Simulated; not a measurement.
# Ta wire along [111], 4 atoms a period: bands by functional and under strain

What gap, if any, does the Ta wire along [111], 4 atoms a period have, and how does it change with the functional and under strain?

Calculated with an electronic-structure code; DFT PBE, plane waves, PAW; relaxation of a wire's period, in the first sound run; inputs show where later runs differ.

**1. The starting structure**

The cell holds 4 atoms: 4 Ta. Its edges and angles: a = 9.148 Å, b = 10.866 Å, c = 2.875 Å, α = 90.0°, β = 90.0°, γ = 90.0°. Vacuum lies along a and b. The structure's axis is c.

**2. Relaxation of atoms and period**

Band widths follow the bond lengths, so the wire is relaxed first. The atoms and the third cell vector are free; the box across stays fixed as vacuum. A Fermi-Dirac smearing is set since the result may be a metal. The pressure printed is a third of the stress's trace over the whole box, vacuum included; only the stress along the axis is relaxed.

input.yaml reads:

```yaml
crystal:
  lattice:
    - [9.148, 0.0, 0.0]
    - [0.0, 10.866, 0.0]
    - [0.0, 0.0, 2.8752043406]
  atoms:
    - { symbol: Ta, position: [0.371665938, 0.437638903, 0.0] }
    - { symbol: Ta, position: [0.371665938, 0.687111446, 0.333333333] }
    - { symbol: Ta, position: [0.628289737, 0.312902632, 0.333333333] }
    - { symbol: Ta, position: [0.628289737, 0.562375175, 0.666666667] }
kpoints:
  mp_grid: { grid: [1, 1, 28] }
scf:
  occupations: { method: fermi_dirac, width: 0.05 }
hamiltonian:
  xc: pbe
relax:
  cell: { fix: [a, b, alpha, beta, gamma] }
  max_steps: 60
```

Run with:

```console
> dft run input.yaml --threads 8 --pin off --max-ram 16384MiB --backend cpu --events-out ev --progress --plain --runs-dir out
```

Numbers of over 12 decimals in the logs are rounded to 6 here.

What it wrote:

```text
Engine: dft, x86_64-unknown-linux-gnu
Pseudopotentials: kind: paw
Pseudopotential: Ta, paw, valence charge 13, recommended cutoff 420 eV (normal), Ta.paw
Functional definition: PBE
  parameter kappa = 0.804
  parameter beta = 0.066725
  exchange = pbe_x(kappa = kappa, mu = beta*pi^2/3)
  correlation = pbe_c(beta = beta)
Crystal: 4 atoms, lattice volume = 285.802 Å³
Basis set: ecut = 420 eV, 5579 PW (Γ), exchange–correlation on 128×150×40 points (8 copies of the dense FFT grid, shifted against one another)
Bands: 32, of which v1, the nominal top of the filled ones, is band 26 counted from 1 (25 counted from 0)
Symmetry: 2 space group operations
Space group: P-1 (ITA 2), of the structure as read, at distance tolerance 6.6e-5 Å
k-points: 15 of 28
Non-local potential: Ta, projectors of the file, l = 0: 3, l = 1: 2, l = 2: 2, l = 3: 1
PAW form: soft (Blöchl's): semilocal exchange-correlation on the pseudo side does not see the compensation charge
PAW one-centre angular grid: Ta, 590 points (default); XC on 64 Gauss nodes
Initial density: superposition of atomic densities (neutral atoms: chi_scale 0, normalization atom), corrected by the library's trained network
Initial wavefunctions: pseudopotential atomic-orbital guess
Functional: x = pbe(κ = 0.804, μ = 0.219515), c = pbe(β = 0.066725)
SCF iter   1: F=—  HF=-39719.005674 eV  |F-HF|=—  |Δ(HF+E_count)|=         —  Δρ=7.15e-3  dr2=2.94e-1  ethr=1.77e-3  ⟨swp⟩=7.3  Hψ=2175  notcnv=0
preconditioner: auto → LDOS  [metal: Δε(μ)=0.029 eV  Ē_g=2.564 eV  σ=0.050 eV  W_gap=0.14  n_scr=30 (ndim 8)  ℏωp=9.8 eV  f_vac=0.497  D(μ)=8.32/eV (n_scr^D=50)  β→1.0]
SCF iter   2: F=—  HF=-39718.957298 eV  |F-HF|=—  |Δ(HF+E_count)|=   4.84e-2  Δρ=3.38e-3  dr2=4.16e-2  ethr=5.65e-4  ⟨swp⟩=3.6  Hψ=911  notcnv=0
SCF iter   3: F=—  HF=-39718.953700 eV  |F-HF|=—  |Δ(HF+E_count)|=   3.60e-3  Δρ=1.04e-3  dr2=1.13e-2  ethr=7.99e-5  ⟨swp⟩=3.0  Hψ=826  notcnv=0
SCF iter   4: F=—  HF=-39718.952855 eV  |F-HF|=—  |Δ(HF+E_count)|=   8.45e-4  Δρ=5.18e-4  dr2=1.38e-3  ethr=2.18e-5  ⟨swp⟩=2.0  Hψ=651  notcnv=0
SCF iter   5: F=—  HF=-39718.952593 eV  |F-HF|=—  |Δ(HF+E_count)|=   2.62e-4  Δρ=1.35e-4  dr2=2.01e-4  ethr=2.66e-6  ⟨swp⟩=2.0  Hψ=634  notcnv=0
SCF iter   6: F=—  HF=-39718.952617 eV  |F-HF|=—  |Δ(HF+E_count)|=   2.46e-5  Δρ=5.17e-5  dr2=2.19e-5  ethr=3.86e-7  ⟨swp⟩=2.0  Hψ=634  notcnv=0
SCF iter   7: F=—  HF=-39718.952547 eV  |F-HF|=—  |Δ(HF+E_count)|=   7.07e-5  Δρ=1.65e-5  dr2=2.13e-6  ethr=4.21e-8  ⟨swp⟩=2.1  Hψ=649  notcnv=0
SCF iter   8: F=—  HF=-39718.952547 eV  |F-HF|=—  |Δ(HF+E_count)|=   6.64e-7  Δρ=5.55e-6  dr2=2.34e-7  ethr=4.10e-9  ⟨swp⟩=2.0  Hψ=635  notcnv=0
SCF iter   9: F=-39718.952548 eV  HF=-39718.952548 eV  |F-HF|=8.80e-10  |Δ(HF+E_count)|=   4.04e-8  Δρ=1.36e-6  dr2=1.05e-8  ethr=1.92e-10  ⟨swp⟩=5.1  Hψ=1828  notcnv=0
SCF 1 converged in 9 iterations: F = -39718.952548 eV  dr2 = 1.05e-8
  greatest PAW one-centre occupation: 0.999 electrons in one spin orbital (limit 2), on the Ta atom at site 2 (counted from 0), in its partial waves of l = 0
relax step   1: F+E_penalty+E_count = -39718.95254750 eV  Δ(F+E_penalty+E_count) = +0.000e0 eV  max|allowed force component| = 2.133e0 eV/Å  Δτ_max = 0.0000 Å  P = -6.053 GPa  Ω = 285.802 Å³  fix = [a, b, alpha, beta, gamma]  reactions: a -4.196, b -5.758 GPa; alpha -0.170, beta -0.350, gamma -1.350 GPa/rad  (9 SCF iters, dr2 threshold 1.00e-7 eV, accepted)
Crystal: 4 atoms, lattice volume = 277.530 Å³
Basis set: ecut = 420 eV, 5455 PW (Γ), exchange–correlation on 128×150×40 points (8 copies of the dense FFT grid, shifted against one another)
Initial density: handed on by an earlier stage of this run
Initial wavefunctions: those handed on with the density
SCF iter   1: F=—  HF=-39720.446336 eV  |F-HF|=—  |Δ(HF+E_count)|=         —  Δρ=1.82e-2  dr2=3.60e0  ethr=3.10e-3  ⟨swp⟩=10.0  Hψ=2662  notcnv=0
preconditioner: auto → LDOS  [metal: Δε(μ)=0.010 eV  Ē_g=3.252 eV  σ=0.050 eV  W_gap=0.05  n_scr=32 (ndim 8)  ℏωp=10.0 eV  f_vac=0.542  D(μ)=8.35/eV (n_scr^D=48)  β→1.0]
SCF iter   2: F=—  HF=-39720.418463 eV  |F-HF|=—  |Δ(HF+E_count)|=   2.79e-2  Δρ=1.49e-2  dr2=2.52e0  ethr=3.10e-3  ⟨swp⟩=4.5  Hψ=1292  notcnv=0
SCF iter   3: F=—  HF=-39720.014625 eV  |F-HF|=—  |Δ(HF+E_count)|=   4.04e-1  Δρ=2.30e-3  dr2=2.29e-2  ethr=3.10e-3  ⟨swp⟩=3.0  Hψ=835  notcnv=0
SCF iter   4: F=—  HF=-39720.018665 eV  |F-HF|=—  |Δ(HF+E_count)|=   4.04e-3  Δρ=7.64e-4  dr2=2.58e-3  ethr=4.40e-5  ⟨swp⟩=2.3  Hψ=875  notcnv=0
SCF iter   5: F=—  HF=-39720.019275 eV  |F-HF|=—  |Δ(HF+E_count)|=   6.10e-4  Δρ=2.11e-4  dr2=1.51e-4  ethr=4.96e-6  ⟨swp⟩=2.2  Hψ=741  notcnv=0
SCF iter   6: F=—  HF=-39720.019240 eV  |F-HF|=—  |Δ(HF+E_count)|=   3.51e-5  Δρ=6.25e-5  dr2=1.60e-5  ethr=2.91e-7  ⟨swp⟩=2.5  Hψ=826  notcnv=0
SCF iter   7: F=—  HF=-39720.019248 eV  |F-HF|=—  |Δ(HF+E_count)|=   7.66e-6  Δρ=2.24e-5  dr2=4.00e-6  ethr=3.07e-8  ⟨swp⟩=3.0  Hψ=1004  notcnv=0
SCF iter   8: F=—  HF=-39720.019248 eV  |F-HF|=—  |Δ(HF+E_count)|=   7.49e-7  Δρ=9.85e-6  dr2=8.01e-7  ethr=7.68e-9  ⟨swp⟩=2.1  Hψ=654  notcnv=0
SCF iter   9: F=-39720.019248 eV  HF=-39720.019248 eV  |F-HF|=5.33e-9  |Δ(HF+E_count)|=   2.72e-8  Δρ=3.14e-6  dr2=4.81e-8  ethr=7.69e-10  ⟨swp⟩=5.1  Hψ=1819  notcnv=0
SCF 2 converged in 9 iterations: F = -39720.019248 eV  dr2 = 4.81e-8
  greatest PAW one-centre occupation: 1.000 electrons in one spin orbital (limit 2), on the Ta atom at site 3 (counted from 0), in its partial waves of l = 0
relax step   2: F+E_penalty+E_count = -39720.01924838 eV  Δ(F+E_penalty+E_count) = -1.067e0 eV  max|allowed force component| = 1.106e0 eV/Å  Δτ_max = 0.1950 Å  P = +0.216 GPa  Ω = 277.530 Å³  energy of the carried Pulay correction = +6.112e-4 eV  fix = [a, b, alpha, beta, gamma]  reactions: a +1.267, b +0.385 GPa; alpha -0.246, beta -0.483, gamma -0.793 GPa/rad  (9 SCF iters, dr2 threshold 4.00e-7 eV, accepted)
Crystal: 4 atoms, lattice volume = 274.017 Å³
Basis set: ecut = 420 eV, 5367 PW (Γ), exchange–correlation on 128×150×40 points (8 copies of the dense FFT grid, shifted against one another)
iter 1 solved again at ethr=8.05e-4 eV; its pass at ethr=3.10e-3 eV (dr2=4.19e-1 eV) is discarded
SCF iter   1: F=—  HF=-39720.243817 eV  |F-HF|=—  |Δ(HF+E_count)|=         —  Δρ=1.15e-2  dr2=4.44e-1  ethr=8.05e-4  ⟨swp⟩=1.2  Hψ=3012  notcnv=0
preconditioner: auto → LDOS  [metal: Δε(μ)=0.020 eV  Ē_g=3.002 eV  σ=0.050 eV  W_gap=0.10  n_scr=32 (ndim 8)  ℏωp=10.0 eV  f_vac=0.534  D(μ)=7.42/eV (n_scr^D=40)  β→1.0]
[...]
relax step  17: F+E_penalty+E_count = -39721.18057761 eV  Δ(F+E_penalty+E_count) = -2.191e-2 eV  max|allowed force component| = 2.387e-1 eV/Å  Δτ_max = 0.0441 Å  P = -0.287 GPa  Ω = 307.646 Å³  energy of the carried Pulay correction = -1.532e-3 eV  fix = [a, b, alpha, beta, gamma]  reactions: a -0.608, b -0.181 GPa; alpha +0.024, beta -0.061, gamma -0.046 GPa/rad  (7 SCF iters, dr2 threshold 4.00e-7 eV, accepted)
relax step  18: F+E_penalty+E_count = -39721.09507941 eV  Δ(F+E_penalty+E_count) = +8.550e-2 eV  max|allowed force component| = 1.180e0 eV/Å  Δτ_max = 0.0822 Å  P = +0.901 GPa  Ω = 321.310 Å³  energy of the carried Pulay correction = -2.435e-3 eV  fix = [a, b, alpha, beta, gamma]  (8 SCF iters, dr2 threshold 4.00e-7 eV, rejected (line search))
relax step  19: F+E_penalty+E_count = -39721.18833031 eV  Δ(F+E_penalty+E_count) = -7.753e-3 eV  max|allowed force component| = 1.276e-1 eV/Å  Δτ_max = 0.0150 Å  P = -0.099 GPa  Ω = 308.840 Å³  energy of the carried Pulay correction = -1.613e-3 eV  fix = [a, b, alpha, beta, gamma]  reactions: a -0.422, b -0.205 GPa; alpha +0.015, beta -0.022, gamma -0.003 GPa/rad  (12 SCF iters, accepted)
relax step  20: F+E_penalty+E_count = -39721.17731978 eV  Δ(F+E_penalty+E_count) = +1.101e-2 eV  max|allowed force component| = 6.830e-1 eV/Å  Δτ_max = 0.0533 Å  P = +0.628 GPa  Ω = 315.807 Å³  energy of the carried Pulay correction = -2.076e-3 eV  fix = [a, b, alpha, beta, gamma]  (7 SCF iters, dr2 threshold 4.00e-7 eV, rejected (line search))
relax step  21: F+E_penalty+E_count = -39721.19924382 eV  Δ(F+E_penalty+E_count) = -1.091e-2 eV  max|allowed force component| = 2.670e-1 eV/Å  Δτ_max = 0.0240 Å  P = -0.095 GPa  Ω = 312.212 Å³  energy of the carried Pulay correction = -1.838e-3 eV  fix = [a, b, alpha, beta, gamma]  reactions: a -0.655, b +0.097 GPa; alpha +0.011, beta -0.023, gamma +0.011 GPa/rad  (12 SCF iters, accepted)
relax step  22: F+E_penalty+E_count = -39721.20334229 eV  Δ(F+E_penalty+E_count) = -4.098e-3 eV  max|allowed force component| = 1.392e-1 eV/Å  Δτ_max = 0.0268 Å  P = -0.002 GPa  Ω = 315.784 Å³  energy of the carried Pulay correction = -2.075e-3 eV  fix = [a, b, alpha, beta, gamma]  reactions: a -0.014, b +0.180 GPa; alpha -0.004, beta -0.005, gamma +0.003 GPa/rad  (7 SCF iters, dr2 threshold 4.00e-7 eV, accepted)
relax step  23: F+E_penalty+E_count = -39721.20625158 eV  Δ(F+E_penalty+E_count) = -2.909e-3 eV  max|allowed force component| = 4.025e-3 eV/Å  Δτ_max = 0.0079 Å  P = -0.085 GPa  Ω = 314.268 Å³  energy of the carried Pulay correction = -1.975e-3 eV  fix = [a, b, alpha, beta, gamma]  reactions: a -0.230, b -0.017 GPa; alpha -0.001, beta -0.001, gamma +0.002 GPa/rad  (6 SCF iters, dr2 threshold 4.00e-7 eV, accepted)
Basis set: ecut = 420 eV, 6133 PW (Γ), exchange–correlation on 128×150×48 points (8 copies of the dense FFT grid, shifted against one another)
Initial wavefunctions: pseudopotential atomic-orbital guess (no wavefunctions were taken with the density)
iter 1 solved again at ethr=2.02e-7 eV; its pass at ethr=3.10e-3 eV (dr2=1.05e-4 eV) is discarded
SCF iter   1: F=—  HF=-39721.203696 eV  |F-HF|=—  |Δ(HF+E_count)|=         —  Δρ=2.82e-4  dr2=3.42e-5  ethr=2.02e-7  ⟨swp⟩=4.6  Hψ=3642  notcnv=0
preconditioner: auto → LDOS  [metal: Δε(μ)=0.018 eV  Ē_g=3.274 eV  σ=0.050 eV  W_gap=0.09  n_scr=32 (ndim 8)  ℏωp=9.4 eV  f_vac=0.572  D(μ)=4.59/eV (n_scr^D=20)  β→1.0]
SCF iter   2: F=—  HF=-39721.210841 eV  |F-HF|=—  |Δ(HF+E_count)|=   7.15e-3  Δρ=2.78e-5  dr2=2.54e-5  ethr=6.57e-8  ⟨swp⟩=3.9  Hψ=930  notcnv=0
SCF iter   3: F=—  HF=-39721.210794 eV  |F-HF|=—  |Δ(HF+E_count)|=   4.75e-5  Δρ=1.90e-5  dr2=2.85e-6  ethr=4.89e-8  ⟨swp⟩=2.0  Hψ=543  notcnv=0
SCF iter   4: F=—  HF=-39721.210853 eV  |F-HF|=—  |Δ(HF+E_count)|=   5.87e-5  Δρ=7.70e-6  dr2=1.01e-6  ethr=5.49e-9  ⟨swp⟩=2.2  Hψ=636  notcnv=0
SCF iter   5: F=—  HF=-39721.210853 eV  |F-HF|=—  |Δ(HF+E_count)|=   7.89e-7  Δρ=3.19e-6  dr2=1.05e-7  ethr=1.95e-9  ⟨swp⟩=2.0  Hψ=633  notcnv=0
SCF iter   6: F=—  HF=-39721.210853 eV  |F-HF|=—  |Δ(HF+E_count)|=  3.06e-10  Δρ=7.20e-7  dr2=2.55e-9  ethr=2.01e-10  ⟨swp⟩=2.1  Hψ=628  notcnv=0
SCF iter   7: F=—  HF=-39721.210853 eV  |F-HF|=—  |Δ(HF+E_count)|=   1.30e-9  Δρ=2.76e-7  dr2=6.35e-10  ethr=4.90e-12  ⟨swp⟩=3.3  Hψ=1047  notcnv=0
SCF iter   8: F=—  HF=-39721.210853 eV  |F-HF|=—  |Δ(HF+E_count)|=  2.18e-11  Δρ=7.76e-8  dr2=4.05e-11  ethr=1.00e-12  ⟨swp⟩=4.9  Hψ=2118  notcnv=0
SCF iter   9: F=-39721.210853 eV  HF=-39721.210853 eV  |F-HF|=2.18e-11  |Δ(HF+E_count)|=  1.46e-11  Δρ=3.12e-8  dr2=1.03e-11  ethr=1.00e-12  ⟨swp⟩=5.1  Hψ=1795  notcnv=0
SCF 24 converged in 9 iterations: F = -39721.210853 eV  dr2 = 1.03e-11
relax step  24: F+E_penalty+E_count = -39721.21085341 eV  Δ(F+E_penalty+E_count) = -4.602e-3 eV  max|allowed force component| = 4.949e-3 eV/Å  Δτ_max = 0.0000 Å  P = -0.073 GPa  Ω = 314.268 Å³  fix = [a, b, alpha, beta, gamma]  reactions: a -0.223, b -0.010 GPa; alpha -0.001, beta -0.001, gamma +0.002 GPa/rad  stress off target by 1.41e-2 GPa on what of the cell is left free  SCF on the basis re-selected at this cell (its energy is not comparable with the rows above)  (9 SCF iters)
basis re-selected at this cell: Δ(F+E_penalty+E_count) = -4.602e-3 eV, ΔP = +0.012 GPa vs the last step (what re-selecting the basis moved, of the pressure what is left beyond the Pulay correction that the steps carried, after the strain that the cell walked since its last selection, with what the two solves' SCF thresholds leave and, on support functions, any second-order correction that the steps lacked; it is no measure of the basis error at this ecutwfc). The dense FFT grid was sized anew with the basis: this SCF ran on 64×75×24 points, the steps before it on 64×75×20, so part of this shift can come from that change (see relax.cell in the input reference). [rest of the remark cut]
SCF converged after 9 iterations
Free energy (F): -39721.210853 eV
Harris-Foulkes:  -39721.210853 eV  (|F-HF|=2.18e-11)
Internal energy: -39721.172369 eV  (E = F + TS)
E sigma→0 (E₀):  -39721.191611 eV
Entropy (-TS):   -0.038484 eV (-9.621 meV/atom)
Fermi energy:    1.878340 eV
--- Per-component energies (eV) ---
  E_band       = -1310.148082
  E_kinetic    = 1456.948158
  E_local      = -14343.367000  (includes V_loc(G=0)·N_el)
  E_nonlocal   = 66.354322
  E_hartree    = 6383.544878
  E_xc         = -866.134662
  E_vxc        = -805.801053  (∫ρ·V_xc dr)
  E_paw        = -33586.960787  (= ΣΔE_a)
  E_vpaw       = -451.372634  (= ΣTr[D̂ρ^β])
  E_aug_tail   = 0.000589  (compensation charges beyond the density's cutoff)
  E_ewald      = 1168.442132
  E_smearing   = -0.038484  (= −TS)
  E_closure    = 0.000000  (closes the sum)
  Σ components = -39721.210853   (vs F -39721.210853, Δ=0.00e0)
--- Forces (eV/Å), atoms counted from 1 ---
  atom   1  Ta     0.00116172     0.00020144    -0.00057906
  atom   2  Ta    -0.00123562    -0.00494917     0.00049026
  atom   3  Ta     0.00123562     0.00494917    -0.00049026
  atom   4  Ta    -0.00116172    -0.00020144     0.00057906
  max |Σ_I F_I| component: 1.36e-19 eV/Å
--- Stress (GPa, compression-positive) ---
       -0.223291      -0.002278       0.000884
       -0.002278      -0.009519       0.000738
        0.000884       0.000738       0.014150
  P = ⅓ Tr σ = -0.0729 GPa (-0.729 kbar)
--- Relaxed structure (23 steps of the walk, 20 accepted, 1 SCFs on fresh bases) ---
  F+E_penalty+E_count = -39721.21085341 eV   max|allowed force component| = 4.949e-3 eV/Å   (the final SCF, on the basis selected at the relaxed cell)
  cell:  # Å, volume = 314.2685 Å³
    - [9.148, 0, 0]
    - [0, 10.866, 0]
    - [0, 0, 3.161586]
  atoms:
    - { symbol: Ta, position: [0.335759, 0.501823, -0.166632] }
    - { symbol: Ta, position: [0.502171, 0.638029, 0.333302] }
    - { symbol: Ta, position: [0.497785, 0.361971, 0.333365] }
    - { symbol: Ta, position: [0.664197, 0.498177, 0.833299] }
```

Wall time 18 s (8 threads of Intel Xeon 6975P-C (Granite Rapids), shared host); peak memory 0.91 GiB.

Relaxation path (22 of 24):

| step | energy less that of the first step (eV) | largest force component (eV/Å) | pressure (GPa) | volume (Å³) |
| --- | --- | --- | --- | --- |
| 1 | 0.0000 | 2.1332 | -6.05 | 285.80 |
| 2 | -1.0667 | 1.1064 | 0.22 | 277.53 |
| 3 | -1.2171 | 0.3454 | -0.26 | 274.02 |
| 4 | -1.2668 | 0.1520 | -0.51 | 271.03 |
| 5 | -1.3044 | 0.1308 | -0.16 | 267.74 |
| 6 | -1.3278 | 0.1243 | -0.24 | 266.88 |
| 8 | -1.3805 | 0.2301 | -0.47 | 264.95 |
| 9 | -1.4519 | 0.5801 | -0.86 | 263.76 |
| 10 | -1.7033 | 0.4734 | 0.67 | 263.54 |
| 11 | -1.8052 | 0.6179 | -0.31 | 267.93 |
| 12 | -1.7699 | 1.5025 | 1.26 | 275.23 |
| 13 | -2.0025 | 0.2099 | 0.60 | 274.49 |
| 14 | -2.1052 | 0.2028 | 0.10 | 281.64 |
| 15 | -2.1793 | 0.2403 | 0.42 | 292.05 |
| 16 | -2.2061 | 0.4055 | -0.24 | 299.82 |
| 17 | -2.2280 | 0.2387 | -0.29 | 307.65 |
| 19 | -2.2358 | 0.1276 | -0.10 | 308.84 |
| 20 | -2.2248 | 0.6830 | 0.63 | 315.81 |
| 21 | -2.2467 | 0.2670 | -0.09 | 312.21 |
| 22 | -2.2508 | 0.1392 | 0.00 | 315.78 |
| 23 | -2.2537 | 0.0040 | -0.09 | 314.27 |
| 24* | -2.2583 | 0.0049 | -0.07 | 314.27 |

Relaxation steps marked * repeat the geometry before them on a plane-wave basis chosen anew for their cell, so energy and pressure can jump there. Other such steps can lie between the rows shown. Relaxation steps 12, 18, 20 were tried and not accepted.

Forces are held to the 2 operations that the run works with; a distortion that breaks them can't arise in this run.

| cell as run | before | after | change |
| --- | --- | --- | --- |
| c (Å) | 2.875 | 3.162 | +10.0 % |

The atoms that moved most (Å, along periodic axes as changes of fractional coordinates times the final cell, across vacuum about the mean position):

| atom | dx | dy | dz | length |
| --- | --- | --- | --- | --- |
| Ta3 | -1.194 | 0.533 | 0.000 | 1.308 |
| Ta2 | 1.194 | -0.533 | 0.000 | 1.308 |
| Ta1 | -0.328 | 0.697 | -0.527 | 0.934 |
| Ta4 | 0.328 | -0.697 | 0.527 | 0.934 |

The relaxed structure:

```cif
data_structure
_symmetry_space_group_name_H-M 'P 1'
_symmetry_Int_Tables_number 1
_cell_length_a 9.1480
_cell_length_b 10.8660
_cell_length_c 3.1616
_cell_angle_alpha 90.000
_cell_angle_beta 90.000
_cell_angle_gamma 90.000
_cell_volume 314.27
loop_
_atom_site_label
_atom_site_type_symbol
_atom_site_fract_x
_atom_site_fract_y
_atom_site_fract_z
_atom_site_occupancy
Ta1 Ta 0.33576 0.50182 0.83337 1
Ta2 Ta 0.50217 0.63803 0.33330 1
Ta3 Ta 0.49778 0.36197 0.33336 1
Ta4 Ta 0.66420 0.49818 0.83330 1
```

Numbers from this step:

| Quantity | Value |
| --- | --- |
| energy at zero smearing | -39721.1916 eV |
| cell length along the wire | 3.162 Å |

The cell's length comes to 3.162 Å with spin left out. 2 contacts a cell pass between under 1.1 and over 1.27 times the sum of covalent radii, so the wire has rearranged from the shape that names it.

[end of part 1 of 4]

[Logs are printed without paths, hosts, clocks, repeated set-up lines and the standing remarks that a program may print on its own settings, such as how far it seeks lower states.]

[Hosts, paths, dates, database ids (printed as entryN), source tags and the programs' standing remarks are cut or masked in the printed files.]
